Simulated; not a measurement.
**Sb monolayer: the cell at rest**

The cell holds 2 atoms: 2 Sb. Its edges and angles: a = 4.123 Å, b = 4.123 Å, c = 27.080 Å, α = 90.0°, β = 90.0°, γ = 120.0°. Vacuum lies along c.

```xyz
2
Lattice="4.1231 0.0000 0.0000 -2.0616 3.5707 0.0000 0.0000 0.0000 27.0800" Properties=species:S:1:pos:R:3
Sb    0.0000    2.3805   10.8168
Sb    2.0616    1.1902    9.1832
```

* method: DFT PBE, scalar-relativistic, plane waves, PAW
* program: unnamed code
* settings of one run: cutoff 420 eV, 9×9×1 k-mesh, fixed occupations
* cost: 3 runs, 11 s in all on 8 threads of Arm Neoverse V1, shared host (the runs of this entry)
* notes: Values taken over the cell’s volume include its vacuum. Spin-orbit coupling is left out, which can matter for the heavy elements here. The starting cell was built on a prototype and not taken from a measurement.
* space group after relaxation (within 0.01 Å): P-3m1
* lattice constant a: 4.123 Å
* lattice constant b: 4.123 Å
* area per atom: 7.36 Å²
* gap on the k-mesh: 1.31 eV

The largest force component left is 0.85 meV/Å, within the tolerances set. The relaxation keeps the symmetry of its start, so it says nothing on stability against lower symmetry.

[Logs are printed without paths, hosts, clocks, repeated set-up lines and the standing remarks that a program may print on its own settings, such as how far it seeks lower states.]

[Hosts, paths, dates, database ids (printed as entryN), source tags and the programs' standing remarks are cut or masked in the printed files.]
